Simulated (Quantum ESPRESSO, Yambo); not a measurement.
# HfS2 (1T monolayer): Bethe-Salpeter spectra with Yambo, part 2 of 4

Wanted: excitons and ε₂ of HfS2 (1T monolayer), with cost.

Quantum ESPRESSO 7.5 and Yambo 5.3.0; PBE and many-body steps on it, plane waves. Known limits of the many-body steps: not at the basis limit; no spin-orbit coupling in some runs; bindings not settled in the k mesh.

So far. Step 4 (Screening and self-energy, 6×6×1 mesh, 138 bands …): The gap on the mesh goes from 1.35 eV to 2.99 eV, a correction of +1.65 eV. Step 5 (Empty states on the mesh, 6×6×1 mesh, 68 bands): On this mesh the gap is 1.282 eV.

### Step 7. Excitons

Light makes an electron and a hole together. The Bethe-Salpeter equation adds their screened attraction and their exchange, in a window of bands around the gap.

This step: Bethe-Salpeter equation on PBE with a scissors shift with spin-orbit coupling, plane waves, norm-conserving pseudopotentials.

Input file bse2.in:

```
optics
bss
bse
em1s
dipoles
rim_cut
rim_w
RandQpts= 3000000
RandGvec= 100 RL
CUTGeo= "slab z"
RandGvecW= 9 RL
Chimod= "HARTREE"
BSKmod= "SEX"
BSEmod= "resonant"
BSSmod= "d"
BSENGexx= 20 Ry
BSENGBlk= 4 Ry
% BSEQptR
 1 | 1 |
%
% BSEBands
 19 | 28 |
%
% BEnRange
 0 | 6 | eV
%
% BDmRange
 0.05 | 0.05 | eV
%
BEnSteps= 121
% BLongDir
 1 | 0 | 0 |
%
% BndsRnXs
 9 | 68 |
%
NGsBlkXs= 4 Ry
% LongDrXs
 1 | 1 | 0 |
%
% KfnQP_E
 1.891 | 1.0 | 1.0 |
%
WRbsWF
FFTGvecs= 30 Ry
```

Started as:

```bash
OMP_NUM_THREADS=4 mpirun -n 4 yambo -F bse2.in -J bse2 -C bse2 > bse2.log
```

The log of the run:

```text
 Yambo, version 5.3.0

 [02] CORE Variables Setup
 =========================

  [... cell, symmetries and grids as in the set-up ...]

  [02.05] Energies & Occupations
  ==============================

  [X] === General ===
  [X] Electronic Temperature                        :  0.000000  0.000000 [eV K]
  [X] Bosonic    Temperature                        :  0.000000  0.000000 [eV K]
  [X] Finite Temperature mode                       : no
  [X] El. density                                   :  0.12974E+24 [cm-3]
  [X] Fermi Level                                   : -1.442663 [eV]

  [X] === Gaps and Widths ===
  [X] Conduction Band Min                           :  1.282196 [eV]
  [X] Valence Band Max                              :  0.000000 [eV]
  [X] Filled Bands                                  :  24
  [X] Empty Bands                                   :   25   68
  [X] Direct Gap                                    :  2.011295 [eV]
  [X] Direct Gap localized at k                     :  1
  [X] Indirect Gap                                  :  1.282196 [eV]
  [X] Indirect Gap between kpts                     :   1   4
  [X] Last valence band width                       :  1.755557 [eV]
  [X] 1st conduction band width                     :  1.449426 [eV]

 [03] Transferred momenta grid and indexing
 ==========================================

 [BZ sampling] Q-grid is User defined and/or read from the database

 IBZ Q-points                                      :   7
 BZ  Q-points                                      :   36

 K/Q-points units:
 rlu = crystal or reduced units; cc = cartesian coordinates; iku = interal k-units

 Q [1]          [rlu]:  0.000000  0.000000  0.000000
 Q [2]          [rlu]: -0.90963E-17  0.16667       0.0000
 Q [3]          [rlu]: -0.18193E-16  0.33333       0.0000
 Q [4]          [rlu]:  0.27289E-16 -0.50000       0.0000
 Q [5]          [rlu]:  0.166667  0.166667  0.000000
 Q [6]          [rlu]:  0.166667  0.333333  0.000000
 Q [7]          [rlu]:  0.333333  0.333333  0.000000

  [03.01] X + BSE indexes
  =======================

   [03.01.01] Sigma indexes
   ========================

 [04] Coloumb potential Random Integration (RIM)
 ===============================================

 Performing RIM of v_slab

  [04.01] RIM initialization
  ==========================

  * Diagonal components only detected *

  8 x (sBL volume)        :  0.044156 [a.u.]
  sBZ random points       :  3000000
  Points outside the sBZ  :  24000829
  RL volume               :  0.198702 [a.u.]
  Integrated volume       :  0.198695 [a.u.]

  [04.02] RIM integrals
  =====================

  Gamma point sphere radius             :  0.041121 [a.u.]
  Points outside the sphere             :  2398884
  [Int_sBZ(q=0) 1/q^2]*(Vol_sBZ)^(-1/3) =:  7.558993
                                 should be <:  7.795600

  Summary of Coulomb integrals for non-metallic bands |Q|[au] RIM/Bare

  Q [1] 0.100000E-4 0.969649 * Q [2] 0.175127 1.032482
  Q [5] 0.303329 1.033839 * Q [3] 0.350254 1.028961
  Q [6] 0.463343 1.019135 * Q [4] 0.525382 1.015247
  Q [7] 0.606659 1.011640
  Non-periodic chartesian directions : none
  Optical renormalization            :  30.23562 [au]
  Polarizability dimension           : length

 [05] Coloumb potential CutOffslab
 =================================

 Cut directionsZ
 Slab Cutoff:Z
 Symmetry test passed : yes

 [06] External/Internal QP corrections
 =====================================

 [QP_apply] Action to be applied: USER defined scissor

  [06.01]  QP corrections report
  ==============================

  [K+QP] === General ===
  [K+QP] Electronic Temperature                     :  0.000000  0.000000 [eV K]
  [K+QP] Bosonic    Temperature                     :  0.000000  0.000000 [eV K]
  [K+QP] Finite Temperature mode                    : no
  [K+QP] El. density                                :  0.12974E+24 [cm-3]
  [K+QP] Fermi Level                                :  0.000000 [eV]

  [K+QP] === Gaps and Widths ===
[...]
[WARNING] [r,Vnl^pseudo] included in position and velocity dipoles.

  [WARNING] In case H contains other non local terms, these are neglected

 [08] Static Dielectric Matrix
 =============================

 [WR./bse2//ndb.em1s]------------------------------------------------------------
  Brillouin Zone Q/K grids (IBZ/BZ)                :    7   36    7   36
  RL vectors                                       :   3425 [WF]
  Coulomb cutoff potential                         : slab z
  Electronic Temperature                           :  0.000000 [K]
  Bosonic    Temperature                           :  0.000000 [K]
  Static diel. fun.  energies                      : Perdew, Burke & Ernzerhof(X)+Perdew, Burke & Ernzerhof(C)
  wavefunctions                                    : Perdew, Burke & Ernzerhof(X)+Perdew, Burke & Ernzerhof(C)
  Global Gauge                                     : length
  X matrix size                                    :  175
  X band range                                     :    9   68
  X e/h energy range                               : -1.000000 -1.000000 [eV]
  X Time ordering                                  : T
  X Hxc Kernel                                     : HARTREE
  X Drude frequency                                :  0.000000  0.000000
  X poles                                          :  100.0000 [o/o]
  RL vectors in the sum                            :   3425
  [r,Vnl] included                                 : yes
  Field direction                                  :  0.707107E-5  0.707107E-5   0.00000
  BZ energy Double Grid                            : no
  BZ energy DbGd points                            : 0
  BZ Q point size factor                           : -1.000000
  X Optical Averaged directions                    : none

 [09] Bethe Salpeter Equation driver
 ===================================

 [WARNING] Coulomb cutoff at q=0. Default/Suggested Lkind= bar

  [09.01] Bethe Salpeter Equation @q1
  ===================================

   [09.01.01] Transition pre-analysis @q1
   ======================================

   [09.01.02] Transition Groups build-up @q1
   =========================================

   [BSK] Transition groups (total):  14
   [BSK] Size (resonant):   864
   [BSK]         (total):   864
   [BSK] N. of matrices :  1

   [09.01.03] Loading Dipoles @q1
   ==============================

   [09.01.04] Independent Particles properties @q1
   ===============================================

   Optical renormalization       :  30.23562 [a.u.]
   Polarizability dimension      : length

   ==========================================================

   [BSE] Exchange components :  1855
   [BSE] Correlation components :   175  1087

    [09.01.05.01] RIM-W interpolation
    =================================

    [WARNING] RIM-W works only for 2D semiconductors with slab cutoff
    Found compatible q grid: 2D
    q_min[ 1 ]:  0.16667      0.14154E-11   0.0000     [rlu]
     0.166667  0.083333  0.000000 [iku]
    q_min[ 2 ]:  0.37682E-16  0.16667       0.0000     [rlu]
     0.37682E-16  0.16667       0.0000     [iku]
    G-vectors :   9
    G-vectors loaded:   63
    Number of interpolated frequencies:  1

    Evaluating coefficients q = 0

    [09.01.05.02] RIM-W integrals
    =============================

    8 x (sBL volume)        :  0.044156 [a.u.]
    sBZ random points       :  3000000
    Points outside the sBZ  :  24000829
    RL volume               :  0.198702 [a.u.]
    Integrated volume       :  0.198695 [a.u.]

    [09.01.05.03] RIM integrals
    ===========================

    Comparison between head Wc = W - v averages: < Wc > [au] RIM-W/RIM

     < -Wc [Q = 1] > 0.311132E-1 0.354756E-4 * < -Wc [Q = 2] > 0.004599 0.004411
     < -Wc [Q = 3] > 0.817163E-3 0.800357E-3 * < -Wc [Q = 4] > 0.272613E-3 0.269556E-3
     < -Wc [Q = 5] > 0.001195 0.001166 * < -Wc [Q = 6] > 0.388217E-3 0.383624E-3
     < -Wc [Q = 7] > 0.182145E-3 0.180886E-3

    Comparison between head Wc = W - v averages: < Wc > [au] RIM-W/RIM

     < -Wc [G = 1,G`=0] > 0.311132E-1 0.354756E-4 * < -Wc [G = 2,G`=0] >-0.002110 0.000000
     < -Wc [G = 3,G`=0] >-0.002110 0.000000 * < -Wc [G = 4,G`=0] > 0.553506E-4  0.00000
     < -Wc [G = 5,G`=0] > 0.553316E-4  0.00000 * < -Wc [G = 6,G`=0] > 0.111997E-3  0.00000
     < -Wc [G = 7,G`=0] > 0.112036E-3  0.00000 * < -Wc [G = 8,G`=0] >-0.361379E-4  0.00000
     < -Wc [G = 9,G`=0] >-0.361455E-4  0.00000

    [09.01.05.04] Screened interaction header I/O
    =============================================

    [09.01.05.05] Main kernel loop
    ==============================

    [09.01.05.06] Wave-Function Phases
    ==================================

    [BSE] WF phases found       :  45.95238 [o/o]

   [09.01.06] BSE solver(s) @q1
   ============================

   [09.01.07] Diago Solver @q1
   ===========================

 [12] Game Over & Game summary
```

This step gave:

```yaml
transitions_in_the_window: 864
direct_gap_of_the_transition_levels: 3.902 eV
lowest_state: 2.843 eV
first_strong_exciton_over_a_fiftieth_of_the_strongest_listed: 2.858 eV
binding_of_the_lowest_state_below_the_direct_gap: 1.059 eV
```

The lowest state lies at 2.843 eV, 1.059 eV under the direct gap.

Lines within 3 meV are set at the lowest of them, and the highest group, which the list may cut short, is left out. Lines of the exciton spectrum (strongest = 100):

| position (eV) | lines merged | strength, relative |
| --- | --- | --- |
| 2.843 | 2 | 0.2 |
| 2.858 | 3 | 100 |
| 2.866 | 1 | 0.0 |
| 2.882 | 1 | 0.0 |
| 2.886 | 1 | 0.0 |
| 2.943 | 2 | 3.4 |
| 2.963 | 3 | 53 |
| 2.979 | 1 | 0.1 |
| 2.983 | 2 | 63 |
| 3.019 | 2 | 5.6 |
| 3.030 | 1 | 0.1 |

The Im polarisability of the sheet has structure finer than the step of the table below, so its rows give means over 0.25 eV, whole bins alone (the curve runs from 0 to 6 eV). Peaks (eV: height): BSE 3.200: 47.6, 3.350: 29.1, 5.450: 7.04; no electron-hole interaction 4.250: 30.5, 4.450: 67.3.

Sheet polarisability (bohr); field along x; broadening 0.05 eV; transition window only. Limits: finite bands, cutoff and mesh; exciton not shown settled in the k mesh. Table of Im polarisability of the sheet by photon energy; means over each step:

| photon energy (eV) | BSE | no electron-hole interaction |
| --- | --- | --- |
| 0.25 | 0.0442 | 0.0220 |
| 0.50 | 0.0529 | 0.0249 |
| 0.75 | 0.0643 | 0.0284 |
| 1.00 | 0.0801 | 0.0327 |
| 1.25 | 0.103 | 0.0381 |
| 1.50 | 0.137 | 0.0449 |
| 1.75 | 0.192 | 0.0538 |
| 2.00 | 0.291 | 0.0658 |
| 2.25 | 0.504 | 0.0824 |
| 2.50 | 1.16 | 0.107 |
| 2.75 | 8.56 | 0.144 |
| 3.00 | 27.3 | 0.206 |
| 3.25 | 31.4 | 0.326 |
| 3.50 | 11.2 | 0.633 |
| 3.75 | 2.76 | 3.15 |
| 4.00 | 1.82 | 10.6 |
| 4.25 | 1.77 | 22.9 |
| 4.50 | 0.567 | 34.8 |
| 4.75 | 1.17 | 4.25 |
| 5.00 | 1.76 | 2.42 |
| 5.25 | 2.61 | 3.64 |
| 5.50 | 4.87 | 0.906 |
| 5.75 | 1.34 | 1.39 |

### Step 8. Empty states on the mesh, 9×9×1 mesh, 68 bands

This step: Quantum ESPRESSO 7.5; DFT, PBE with spin-orbit coupling, plane waves, norm-conserving pseudopotentials.

Input file pw.in:

```
&control
  calculation = 'nscf'
  prefix = 'x'
  outdir = 'o'
  pseudo_dir = 'pseudo'
/
&system
  ibrav = 0
  nat = 3
  ntyp = 2
  ecutwfc = 50.0
  nbnd = 68
  force_symmorphic = .true.
  noncolin = .true.
  lspinorb = .true.
/
&electrons
  conv_thr = 1e-9
  electron_maxstep = 80
  diago_full_acc = .true.
  diago_thr_init = 5e-6
/
ATOMIC_SPECIES
  Hf 178.49 Hf.upf
  S 32.06 S.upf
CELL_PARAMETERS angstrom
  3.6538056878 0.0000000000 0.0000000000
  -1.8269028439 3.1642885461 0.0000000000
  0.0000000000 0.0000000000 16.0000000000
ATOMIC_POSITIONS crystal
  Hf 0.0000000000 0.0000000000 0.5000000000
  S 0.3333333333 0.6666666667 0.5901837050
  S 0.6666666667 0.3333333333 0.4098162950
K_POINTS automatic
  9 9 1 0 0 0
```

Started as:

```bash
OMP_NUM_THREADS=1 mpirun -n 16 pw.x -nk 4 -in pw.in > pw.out
```

The log of the run:

```text
[banner, memory and clock lines left out]
Program PWSCF v.7.5 starts

     Atomic positions and unit cell read from directory:
     o/x.save/

     Message from routine setup:
     using ibrav=0 with symmetry is DISCOURAGED, use correct ibrav instead

     bravais-lattice index     =            0
     lattice parameter (alat)  =       6.9047  a.u.
     unit-cell volume          =    1248.3550 (a.u.)^3
     number of atoms/cell      =            3
     number of atomic types    =            2
     number of electrons       =        24.00
[...]
13.0658  13.0658  14.8385  14.8386

          k = 0.0000 0.1283 0.0000 (  7463 PWs)   bands (ev):

[...]
13.8488  13.8488  14.3904  14.3904

          k = 0.0000 0.2566 0.0000 (  7445 PWs)   bands (ev):

[...]
9.3884   9.3884   9.6749   9.6749  10.2341  10.2341  11.0277  11.0277
    11.3576  11.3576  11.5093  11.5093  11.9193  11.9193  12.6269  12.6269
    13.3510  13.3511  13.9344  13.9345

          k = 0.0000 0.3849 0.0000 (  7434 PWs)   bands (ev):

     [... further k-points ...]

     highest occupied, lowest unoccupied level (ev):    -1.4427   -0.1412

     XML data file, pseudopotentials, collected wavefunctions
```

Wall time 9.3 s (16 MPI ranks); peak memory 1.3 GiB; 1.7 min of CPU time.

This step gave:

- gap: 1.301 eV
- k of the valence top: 0, 0, 0
- k of the conduction bottom: 0, 0.4444, 0
- least direct gap: 2.011 eV
- k points computed: 12
- lowest point of the top converged band, above the valence top: 13.48 eV

On this mesh the gap is 1.301 eV.

### Step 9. Conversion and set-up

This step: Yambo 5.3.0; conversion and set-up on PBE with spin-orbit coupling, plane waves, norm-conserving pseudopotentials.

Started as:

```bash
(cd o/x.save; p2y > p2y.log; mv SAVE ../..); yambo > setup.log
```

The log of the run:

```text
 Yambo, version 5.3.0

 [02] CORE Variables Setup
 =========================

  [02.01] Unit cells
  ==================

  Cell kind             :  HCP
  Atoms in the cell     :  Hf  S
  number of Hf atoms    :  1
  number of S  atoms    :  2

  List of atomic masses
  Mass of Hf    :  178.4900
  Mass of S     :  32.06000

  List of atomic coordinates    : [cc]
  Hf1       :   0.00000   0.00000  15.11781  order 1
  S1       : -0.34523E-09   3.9864       17.845      order 2
  S2       :   3.45235   1.99321  12.39105  order 3

[...]
K/Q-points units:
 rlu = crystal or reduced units; cc = cartesian coordinates; iku = interal k-units

 Q [ 1]         [rlu]:  0.000000  0.000000  0.000000
 Q [ 2]         [rlu]: -0.60642E-17  0.11111       0.0000
 Q [ 3]         [rlu]: -0.12128E-16  0.22222       0.0000
[...]
Q [ 8]         [rlu]:  0.111111  0.333333  0.000000
 Q [ 9]         [rlu]:  0.111111  0.444444  0.000000
 Q [10]         [rlu]:  0.222222  0.222222  0.000000
 Q [11]         [rlu]:  0.222222  0.333333  0.000000
 Q [12]         [rlu]:  0.333333  0.333333  0.000000

  [03.01] X indexes
  =================

   [03.01.01] Sigma indexes
   ========================

 [06] Game Over & Game summary
```

### Step 10. k mesh (9×9×1)

This step: Bethe-Salpeter equation on PBE with a scissors shift with spin-orbit coupling, plane waves, norm-conserving pseudopotentials.

bse3.in is the same as bse2.in of step 7.

Started as:

```bash
OMP_NUM_THREADS=4 mpirun -n 4 yambo -F bse3.in -J bse3 -C bse3 > bse3.log
```

The log of the run:

```text
 Yambo, version 5.3.0

 [02] CORE Variables Setup
 =========================

  [... cell, symmetries and grids as in the set-up ...]

  [02.05] Energies & Occupations
  ==============================

  [X] === General ===
  [X] Electronic Temperature                        :  0.000000  0.000000 [eV K]
  [X] Bosonic    Temperature                        :  0.000000  0.000000 [eV K]
  [X] Finite Temperature mode                       : no
  [X] El. density                                   :  0.12974E+24 [cm-3]
  [X] Fermi Level                                   : -1.442663 [eV]

  [X] === Gaps and Widths ===
  [X] Conduction Band Min                           :  1.301467 [eV]
  [X] Valence Band Max                              :  0.000000 [eV]
  [X] Filled Bands                                  :  24
  [X] Empty Bands                                   :   25   68
  [X] Direct Gap                                    :  2.011295 [eV]
  [X] Direct Gap localized at k                     :  1
  [X] Indirect Gap                                  :  1.301467 [eV]
  [X] Indirect Gap between kpts                     :   1   5
  [X] Last valence band width                       :  1.755559 [eV]
  [X] 1st conduction band width                     :  1.430153 [eV]

 [03] Transferred momenta grid and indexing
 ==========================================

 [BZ sampling] Q-grid is User defined and/or read from the database

 IBZ Q-points                                      :  12
 BZ  Q-points                                      :   81

 K/Q-points units:
 rlu = crystal or reduced units; cc = cartesian coordinates; iku = interal k-units

 Q [ 1]         [rlu]:  0.000000  0.000000  0.000000
 Q [ 2]         [rlu]: -0.60642E-17  0.11111       0.0000
[...]
0.111111  0.055556  0.000000 [iku]
    q_min[ 2 ]:  0.25121E-16  0.11111       0.0000     [rlu]
     0.25121E-16  0.11111       0.0000     [iku]
    G-vectors :   9
    G-vectors loaded:   61
    Number of interpolated frequencies:  1

    Evaluating coefficients q = 0

    [09.01.05.02] RIM-W integrals
    =============================

    8 x (sBL volume)        :  0.019625 [a.u.]
    sBZ random points       :  3000000
    Points outside the sBZ  :  24000829
    RL volume               :  0.198702 [a.u.]
    Integrated volume       :  0.198695 [a.u.]

    [09.01.05.03] RIM integrals
    ===========================

    Comparison between head Wc = W - v averages: < Wc > [au] RIM-W/RIM

     < -Wc [Q = 1] > 0.198150E-1 0.228042E-4 * < -Wc [Q = 2] > 0.004434 0.004333
     < -Wc [Q = 3] > 0.969545E-3 0.955762E-3 * < -Wc [Q = 4] > 0.352673E-3 0.349407E-3
     < -Wc [Q = 5] > 0.164982E-3 0.164007E-3 * < -Wc [Q = 6] > 0.001366 0.001345
     < -Wc [Q = 7] > 0.488043E-3 0.483201E-3 * < -Wc [Q = 8] > 0.218704E-3 0.217369E-3
     < -Wc [Q = 9] > 0.113805E-3 0.113296E-3 * < -Wc [Q = 10] > 0.244092E-3 0.242624E-3
     < -Wc [Q = 11] > 0.131490E-3 0.130952E-3 * < -Wc [Q = 12] > 0.801315E-4 0.798827E-4

    Comparison between head Wc = W - v averages: < Wc > [au] RIM-W/RIM

     < -Wc [G = 1,G`=0] > 0.198150E-1 0.228042E-4 * < -Wc [G = 2,G`=0] >-0.001007 0.000000
     < -Wc [G = 3,G`=0] >-0.001007 0.000000 * < -Wc [G = 4,G`=0] > 0.970728E-5  0.00000
     < -Wc [G = 5,G`=0] > 0.970285E-5  0.00000 * < -Wc [G = 6,G`=0] > 0.680416E-4  0.00000
     < -Wc [G = 7,G`=0] > 0.680566E-4  0.00000 * < -Wc [G = 8,G`=0] >-0.137823E-4  0.00000
     < -Wc [G = 9,G`=0] >-0.137843E-4  0.00000

    [09.01.05.04] Screened interaction header I/O
    =============================================

    [09.01.05.05] Main kernel loop
    ==============================

    [09.01.05.06] Wave-Function Phases
    ==================================

    [BSE] WF phases found       :  58.88889 [o/o]

   [09.01.06] BSE solver(s) @q1
   ============================

   [09.01.07] Diago Solver @q1
   ===========================

 [12] Game Over & Game summary
```

This step gave:

| Item | Value |
| --- | --- |
| transitions in the window | 1944 |
| direct gap of the transition levels | 3.902 eV |
| lowest state | 2.990 eV |
| first strong exciton (over a fiftieth of the strongest listed) | 3.002 eV |
| binding of the lowest state below the direct gap | 0.9128 eV |

The lowest state lies at 2.990 eV, 0.913 eV under the direct gap.

(Part 2 of 4 ends here.)

[Paths, hosts, dates, memory and timing lines, banners, echoed tables and standing remarks are left out of the program output.]

[Logs are printed without paths, hosts, clocks, repeated set-up lines and the standing remarks that a program may print on its own settings, such as how far it seeks lower states.]

[Runs of the session that timed out or met a known fault of the program may be left out.]

[Hosts, paths, dates, database ids (printed as entryN), source tags and the programs' standing remarks are cut or masked in the printed files.]
